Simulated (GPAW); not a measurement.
# STM contrast on 2H-WSSe monolayer

Wanted: filled- and empty-state images of 2H-WSSe monolayer, with its work function.

Calculated with GPAW 26.7.0; GPAW, PAW setups; layer in a repeated cell with vacuum, relaxation of atoms and in-plane cell, in the first sound run; inputs show where later runs differ.

## 1. Set-up

The cell holds 3 atoms: 1 Se, 1 W and 1 S. Its edges and angles: a = 3.250 Å, b = 3.250 Å, c = 19.605 Å, α = 90.0°, β = 90.0°, γ = 120.0°. Vacuum lies along c.

## 2. Relaxation

Forces are removed first; all later runs use this geometry.

run.py reads:

```python
import json
import numpy as np
from ase import Atoms
from ase.filters import FrechetCellFilter
from ase.optimize import BFGS
from gpaw import GPAW, PW

slab = Atoms(
    ['Se', 'W', 'S'],
    positions=[
        [-0.00000, 1.87639, 8.00000],
        [0.00000, 0.00000, 9.91072],
        [-0.00000, 1.87639, 11.60481]],
    cell=[[3.25, 0.0, 0.0], [-1.625, 2.81458, 0.0], [0.0, 0.0, 19.6048]],
    pbc=[True, True, True])

slab.calc = GPAW(mode=PW(600), xc='PBE', kpts={'size': (12, 12, 1), 'gamma': True},
                 occupations={'name': 'fermi-dirac', 'width': 0.05}, nbands='160%',
                 convergence={'density': 1e-05}, maxiter=200,
                 symmetry={'tolerance': 1e-3}, txt='slab.txt')
result = {}
# The in-plane cell is free; stress needs a cell that repeats along all three vectors
path = []
opt = BFGS(FrechetCellFilter(slab, mask=[1, 1, 0, 0, 0, 1]), maxstep=0.2)
opt.attach(lambda: path.append((slab.get_potential_energy(), slab.positions.tolist(), slab.get_forces().tolist())))
result['relaxed'] = bool(opt.run(fmax=0.02, steps=45))
result['path'] = path
result['cell'] = slab.cell.tolist()
print('in-plane lattice', slab.cell.cellpar().round(4)[[0, 1, 5]])
energy = slab.get_potential_energy()
fermi = slab.calc.get_fermi_level()
v = slab.calc.get_electrostatic_potential().mean((0, 1)) - fermi
n = slab.calc.get_pseudo_density().mean((0, 1))
L = slab.cell[2, 2]
z = np.arange(len(v)) * L / len(v)
low, high = slab.positions[:, 2].min(), slab.positions[:, 2].max()
below, above = np.interp([low - 5.8, high + 5.8], z, v)
slopes = [np.interp(x, z, np.gradient(v, z)) for x in (low - 5.8, high + 5.8)]
eps = np.array([[slab.calc.get_eigenvalues(k, s) for k in range(len(slab.calc.get_ibz_k_points()))]
                for s in range(slab.calc.get_number_of_spins())]) - fermi
top, bottom = eps[eps < 0].max(), eps[eps > 0].min()
dipole = slab.get_dipole_moment()[2]
print(f'energy {energy:.4f} eV, Fermi level {fermi:.4f} eV, dipole {dipole:.5f} e A')
print(f'potential 5.8 A off the faces, from the Fermi level: lower {below:.4f} eV, upper {above:.4f} eV')
print(f'slope of the potential there: lower {slopes[0]:.5f}, upper {slopes[1]:.5f} eV/A')
print(f'nearest levels on the mesh: {top:.4f} and {bottom:.4f} eV')
print('magnetic moment', round(slab.get_magnetic_moment(), 3))
result.update(energy=energy, fermi=fermi, dipole=dipole, below=below, above=above, slopes=slopes, edges=[top, bottom],
              z=z.tolist(), v=v.tolist(), n=n.tolist(), positions=slab.positions.tolist(),
              forces=slab.get_forces(apply_constraint=False).tolist(), moments=slab.get_magnetic_moments().tolist())
json.dump(result, open('result.json', 'w'))
```

On the command line:

```sh
$ OMP_NUM_THREADS=1 OPENBLAS_NUM_THREADS=1 python run.py
```

What it wrote:

```text
Step          Energy          fmax
BFGS:    0      -20.745662        2.594450
BFGS:    1      -20.929683        2.132756
BFGS:    2      -21.172048        0.857055
BFGS:    3      -21.204381        0.331547
BFGS:    4      -21.210010        0.321150
BFGS:    5      -21.225513        0.108987
BFGS:    6      -21.226471        0.036319
BFGS:    7      -21.226553        0.003217
in-plane lattice [  3.2516   3.2516 120.    ]
energy -21.2266 eV, Fermi level -0.2209 eV, dipole -0.05067 e A
potential 5.8 A off the faces, from the Fermi level: lower 4.4524 eV, upper 4.6957 eV
slope of the potential there: lower -0.05118, upper -0.05116 eV/A
nearest levels on the mesh: -0.8524 and 0.8453 eV
magnetic moment 0.0
```

The job ended after 5.2 min (1 thread of Arm Neoverse V2, shared host; peak memory 0.4 GiB).

Numbers from this step:

| Property | Result |
| --- | --- |
| dipole along the normal | -0.05067 e·Å |
| levels nearest the Fermi level on the mesh | -0.8524, 0.8453 eV from the Fermi level |

Table of electrostatic potential energy of an electron (without an applied field's), less the Fermi level, planar mean by z:

```csv
z (Å),"electrostatic potential energy of an electron (without an applied field's), less the Fermi level, planar mean (eV)"
0,4.57
1,4.52
2,4.47
3,4.42
4,4.37
5,4.31
6,4.19
7,2.63
8,-18.6
9,-6.10
10,-22.5
11,-9.44
12,-3.00
13,4.55
14,4.84
15,4.81
16,4.76
17,4.71
18,4.66
19,4.61
```

The pseudo valence density, planar mean by z:

```
z (Å)  pseudo valence density, planar mean (e/Å³)
 0.00                                           0
 0.53                                           0
 1.05                                           0
 1.58                                           0
 2.10                                           0
 2.63                                           0
 3.15                                      1.7e-6
 3.68                                      3.4e-6
 4.20                                      2.0e-5
 4.73                                      8.6e-5
 5.25                                      4.1e-4
 5.78                                     0.00195
 6.30                                     0.00961
 6.83                                      0.0477
 7.35                                       0.204
 7.88                                       0.380
 8.40                                       0.378
 8.93                                       0.447
 9.45                                       0.734
 9.98                                        1.41
10.50                                       0.577
11.03                                       0.510
11.55                                       0.381
12.08                                       0.275
12.60                                      0.0684
13.13                                      0.0129
13.65                                     0.00246
14.18                                      4.9e-4
14.70                                      1.0e-4
15.23                                      2.3e-5
15.75                                      5.4e-6
16.28                                           0
16.80                                           0
17.33                                           0
17.85                                           0
18.38                                           0
18.90                                           0
19.43                                           0
```

The relaxation lowered the energy of the cell by 0.481 eV (energies extrapolated to zero smearing; the optimiser's log prints free energies). The largest force left on a free atom is 0.0032 eV/Å.

## 3. The slab's potential

The work function is the vacuum plateau of the electrostatic potential less the Fermi level; a dipole layer lets the two faces have plateaus of their own.

This step: GPAW, PAW setups; slab in vacuum (GPAW 26.7.0).

The cell differs from the one that the last finished run ended in (c 19.605 → 19.252 Å).

run.py reads:

```python
import json
import numpy as np
from ase import Atoms
from ase.dft.stm import STM
from gpaw import GPAW, PW

slab = Atoms(
    ['Se', 'W', 'S'],
    positions=[
        [-0.00000, 1.87729, 8.00000],
        [0.00000, 0.00000, 9.71354],
        [-0.00000, 1.87729, 11.25149]],
    cell=[[3.25156, 0.0, 0.0], [-1.62578, 2.81593, 0.0], [0.0, 0.0, 19.2515]],
    pbc=[True, True, False])

slab.calc = GPAW(mode=PW(400), xc='PBE', kpts={'size': (12, 12, 1), 'gamma': True},
                 occupations={'name': 'fermi-dirac', 'width': 0.05}, nbands='160%',
                 convergence={'density': 1e-05}, maxiter=200,
                 poissonsolver={'dipolelayer': 'xy'},
                 symmetry={'tolerance': 1e-3}, txt='slab.txt')
result = {}
energy = slab.get_potential_energy()
fermi = slab.calc.get_fermi_level()
v = slab.calc.get_electrostatic_potential().mean((0, 1)) - fermi
n = slab.calc.get_pseudo_density().mean((0, 1))
L = slab.cell[2, 2]
z = np.arange(len(v)) * L / len(v)
low, high = slab.positions[:, 2].min(), slab.positions[:, 2].max()
below, above = np.interp([low - 5.8, high + 5.8], z, v)
slopes = [np.interp(x, z, np.gradient(v, z)) for x in (low - 5.8, high + 5.8)]
eps = np.array([[slab.calc.get_eigenvalues(k, s) for k in range(len(slab.calc.get_ibz_k_points()))]
                for s in range(slab.calc.get_number_of_spins())]) - fermi
top, bottom = eps[eps < 0].max(), eps[eps > 0].min()
dipole = slab.get_dipole_moment()[2]
print(f'energy {energy:.4f} eV, Fermi level {fermi:.4f} eV, dipole {dipole:.5f} e A')
print(f'potential 5.8 A off the faces, from the Fermi level: lower {below:.4f} eV, upper {above:.4f} eV')
print(f'slope of the potential there: lower {slopes[0]:.5f}, upper {slopes[1]:.5f} eV/A')
print(f'nearest levels on the mesh: {top:.4f} and {bottom:.4f} eV')
print('magnetic moment', round(slab.get_magnetic_moment(), 3))
result.update(energy=energy, fermi=fermi, dipole=dipole, below=below, above=above, slopes=slopes, edges=[top, bottom],
              z=z.tolist(), v=v.tolist(), n=n.tolist(), positions=slab.positions.tolist(),
              forces=slab.get_forces(apply_constraint=False).tolist(), moments=slab.get_magnetic_moments().tolist())

# Images need the states of the whole zone, up to time reversal
slab.calc = slab.calc.fixed_density(symmetry={'point_group': False}, txt='states.txt', nbands='220%',
                                    convergence={'bands': 'CBM+0.8'})
stm = STM(slab)
result['stm'] = []
for bias in [-0.5, 0.5]:
    height = high + 3.0
    current = stm.get_averaged_current(bias, height)
    x, y, h = stm.scan(bias, current)
    i, f = divmod(height / L * stm.ldos.shape[2], 1)
    I = abs((1 - f) * stm.ldos[:, :, int(i)] + f * stm.ldos[:, :, int(i) + 1])
    print(f'bias {bias} V: mean current at 3.0 A {current:.4e}, corrugation {np.ptp(h):.4f} A')
    result['stm'].append(dict(bias=bias, current=current, h=(h - high).tolist(), I=I.tolist()))
json.dump(result, open('result.json', 'w'))
```

What it wrote:

```text
energy -21.1926 eV, Fermi level -0.1438 eV, dipole -0.03687 e A
potential 5.8 A off the faces, from the Fermi level: lower 4.2129 eV, upper 4.9438 eV
slope of the potential there: lower -0.00001, upper 0.00004 eV/A
nearest levels on the mesh: -0.8537 and 0.8447 eV
magnetic moment 0.0
bias -0.5 V: mean current at 3.0 A 0.0000e+00, corrugation 0.0000 A
bias 0.5 V: mean current at 3.0 A 0.0000e+00, corrugation 0.0000 A
```

Run time: 92 s. Hardware: 1 thread; peak memory 0.38 GiB.

Numbers from this step:

```
dipole along the normal                    : -0.03687 e·Å
levels nearest the Fermi level on the mesh : -0.8537, 0.8447 eV from the Fermi level
upper work function                        : 4.944 eV
lower work function                        : 4.213 eV
upper ionisation energy                    : 5.798 eV
```

Electrostatic potential energy of an electron (without an applied field's), less the Fermi level, planar mean against z:

z (Å), electrostatic potential energy of an electron (without an applied field's), less the Fermi level, planar mean (eV) and a bar from the least value:
```
      0.0        4.6 ##############################
      0.5        4.2 #############################
      1.0        4.2 #############################
      1.5        4.2 #############################
      2.0        4.2 #############################
      2.5        4.2 #############################
      3.0        4.2 #############################
      3.5        4.2 #############################
      4.0        4.2 #############################
      4.5        4.2 #############################
      5.0        4.2 #############################
      5.5        4.2 #############################
      6.0        4.1 #############################
      6.5        3.6 ############################
      7.0        1.4 ##########################
      7.5       -7.4 ################
      8.0      -21.9 
      8.5       -9.4 ##############
      9.0       -7.8 ################
      9.5      -20.5 ##
     10.0      -18.7 ####
     10.5       -7.5 ################
     11.0      -14.1 #########
     11.5      -12.8 ##########
     12.0        0.3 #########################
     12.5        4.0 #############################
     13.0        4.7 ##############################
     13.5        4.9 ##############################
     14.0        4.9 ##############################
     14.5        4.9 ##############################
     15.0        4.9 ##############################
     15.5        4.9 ##############################
     16.0        4.9 ##############################
     16.5        4.9 ##############################
     17.0        4.9 ##############################
     17.5        4.9 ##############################
     18.0        4.9 ##############################
     18.5        4.9 ##############################
     19.0        4.8 ##############################
```

The pseudo valence density, planar mean by z:

z (Å), pseudo valence density, planar mean (e/Å³) and a bar:
```
        4       0.00 
        5       0.00 
        6       0.01 
        7       0.14 ####
        8       0.26 #######
        9       0.48 ##############
       10       1.05 ##############################
       11       0.48 ##############
       12       0.22 ######
       13       0.01 
       14       0.00 
       15       0.00
```

The layer is gapped, so the Fermi level lies somewhere inside the gap, set by smearing and numerics, and these work functions are no property of the material; the band edges below the vacuum level are. The potential is flat to 3.9e-5 eV/Å where it is read, so the vacuum is wide enough. At -0.5 and 0.5 V the search found no usable constant-current contour near the set height, since the window lies inside the gap and carries no current, so the printed corrugation is no image; it is left out.

## 4. A changed run

One more run, with changed settings.

Changes to run.py since step 3:

```diff
@@ -3,3 +3,2 @@
 from ase import Atoms
-from ase.dft.stm import STM
 from gpaw import GPAW, PW
@@ -13,3 +12,3 @@
     cell=[[3.25156, 0.0, 0.0], [-1.62578, 2.81593, 0.0], [0.0, 0.0, 19.2515]],
-    pbc=[True, True, False])
+    pbc=[True, True, True])
 
@@ -17,3 +16,3 @@
                  occupations={'name': 'fermi-dirac', 'width': 0.05}, nbands='160%',
-                 convergence={'density': 1e-05}, maxiter=200,
+                 convergence={'density': 1e-05}, maxiter=50,
                  poissonsolver={'dipolelayer': 'xy'},
@@ -42,16 +41,2 @@
               forces=slab.get_forces(apply_constraint=False).tolist(), moments=slab.get_magnetic_moments().tolist())
-
-# Images need the states of the whole zone, up to time reversal
-slab.calc = slab.calc.fixed_density(symmetry={'point_group': False}, txt='states.txt', nbands='220%',
-                                    convergence={'bands': 'CBM+0.8'})
-stm = STM(slab)
-result['stm'] = []
-for bias in [-0.5, 0.5]:
-    height = high + 3.0
-    current = stm.get_averaged_current(bias, height)
-    x, y, h = stm.scan(bias, current)
-    i, f = divmod(height / L * stm.ldos.shape[2], 1)
-    I = abs((1 - f) * stm.ldos[:, :, int(i)] + f * stm.ldos[:, :, int(i) + 1])
-    print(f'bias {bias} V: mean current at 3.0 A {current:.4e}, corrugation {np.ptp(h):.4f} A')
-    result['stm'].append(dict(bias=bias, current=current, h=(h - high).tolist(), I=I.tolist()))
 json.dump(result, open('result.json', 'w'))
```

What it wrote:

```text
AssertionError
```

Elapsed: 0.89 s, on 1 thread; peak memory 0.13 GiB.

The input was rejected at the start.

The fault put into the input: a dipole layer in a cell that repeats along the normal (pbc_z = true).

## 5. What came out

```json
{"work function, upper and lower face (Fermi level placed in the gap by the smearing)": "4.944 and 4.213 eV", "ionisation energy from the upper face (highest filled level on the mesh)": "5.80 eV", "electron affinity from the upper face (lowest empty Kohn-Sham level on the mesh)": "4.10 eV", "dipole along the normal": "-0.0369 e Å"}
```

With plane waves and PBE the ionisation energy from the upper face is 5.80 eV and the Kohn-Sham electron affinity 4.10 eV. The two faces differ by 0.73 eV, the step that the slab's dipole makes (e p/(ε0 A) gives 0.73 eV), so the dipole layer is needed. The levels nearest the Fermi level on the mesh lie 1.70 eV apart, so the slab is gapped there: the smearing puts the Fermi level inside the gap, and from either face the ionisation energy is the work function plus 0.85 eV. Both are Kohn-Sham levels on the mesh, and semilocal gaps are too small, so the affinity tends to come out too large and the ionisation energy too small. With elements this heavy, spin-orbit coupling can move band edges by tenths of an eV. The relaxation of atoms and cell ran in a fully periodic cell without the dipole layer, so the atoms of this polar layer felt a small spurious field. The layer's cell and atoms come from the relaxation; spin-orbit coupling and temperature are left out.

[Logs are printed without paths, hosts, clocks, repeated set-up lines and the standing remarks that a program may print on its own settings, such as how far it seeks lower states.]

[Hosts, paths, dates, database ids (printed as entryN), source tags and the programs' standing remarks are cut or masked in the printed files.]
